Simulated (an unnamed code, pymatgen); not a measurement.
# Powder pattern of SrReS₃

Space group Pm-3m (no. 221), a = 4.6772 Å.

| site | atom | x | y | z |
| --- | --- | --- | --- | --- |
| 1a | Re | 0 | 0 | 0 |
| 1b | Sr | 1/2 | 1/2 | 1/2 |
| 3d | S | 0 | 0 | 1/2 |

The structure is made up (other elements in a known structure type) and was relaxed with DFT (PBEsol) in that symmetry; it need not be stable.

Predict the lines for neutrons of λ = 1.594 Å, 0° to 125° (lines of intensity 0.1 or more), with isotropic B of 0.31 Å² (Re), 0.33 Å² (Sr) and 0.43 Å² (S).

```tsv
2θ (°)	d (Å)	I	hkl
19.622	4.6772	14.0	100
27.889	3.3073	100.0	110
34.332	2.7004	10.0	111
39.852	2.3386	86.8	200
44.795	2.0917	11.6	210
49.341	1.9095	69.3	211
57.628	1.6536	90.2	220
61.488	1.5591	8.4	221, 300
65.212	1.4791	43.7	310
68.826	1.4102	8.7	311
72.355	1.3502	42.1	222
75.815	1.2972	4.9	320
79.224	1.2500	66.4	321
85.938	1.1693	25.3	400
89.269	1.1344	8.0	410, 322
92.597	1.1024	42.0	411, 330
95.934	1.0730	5.7	331
99.292	1.0459	88.5	420
102.682	1.0206	7.2	421
106.117	0.9972	25.6	332
113.188	0.9547	84.0	422
116.861	0.9354	4.3	430, 500
120.657	0.9173	77.0	431, 510
124.609	0.9001	7.0	511, 333
```

The strongest lines are 110 at 27.89°, 220 at 57.63° and 420 at 99.29°. Calculated with pymatgen: kinematic powder neutron diffraction, constant wavelength, bound coherent scattering lengths of natural elements, Lorentz factor 1/(sin² θ cos θ), nuclear scattering alone.

Intensity goes as |F|² × multiplicity × Lorentz factor, with F = Σ b exp(−B s²) × Σ exp 2πi(hx + ky + lz) over the elements, s = sin θ/λ (b in fm):

| hkl | s (Å⁻¹) | Re: b·T × phase sum | Sr: b·T × phase sum | S: b·T × phase sum | abs F | m | L | I |
| --- | --- | --- | --- | --- | --- | --- | --- | --- |
| 110 | 0.151 | 9.14 × (1.00) | 6.97 × (1.00) | 2.82 × (-1.00) | 13.3 | 12 | 17.7 | 100.0 |
| 310 | 0.338 | 8.88 × (1.00) | 6.76 × (1.00) | 2.71 × (-1.00) | 12.9 | 24 | 4.1 | 43.7 |
| 311 | 0.355 | 8.85 × (1.00) | 6.73 × (-1.00) | 2.70 × (-3.00) | 6.0 | 24 | 3.8 | 8.7 |

For 110, |F| is 54 % of what all atoms in phase would give; for 311 it is 25 %.

Measured cost of the runs behind these results (SrReS3), all on 4 threads of Intel Xeon 6975P-C (Granite Rapids), shared host:

| program | run | level | atoms | k-mesh | cutoff | wall time |
| --- | --- | --- | --- | --- | --- | --- |
| pymatgen | neutron powder pattern | – | – | – | – | 0.84 s |
| unnamed code | cell relaxation | PBEsol | 5 | 6×6×6 | 420 eV | 3.3 s |

[Logs are printed without paths, hosts, clocks, repeated set-up lines and the standing remarks that a program may print on its own settings, such as how far it seeks lower states.]

[A formula made up here can match a known compound.]
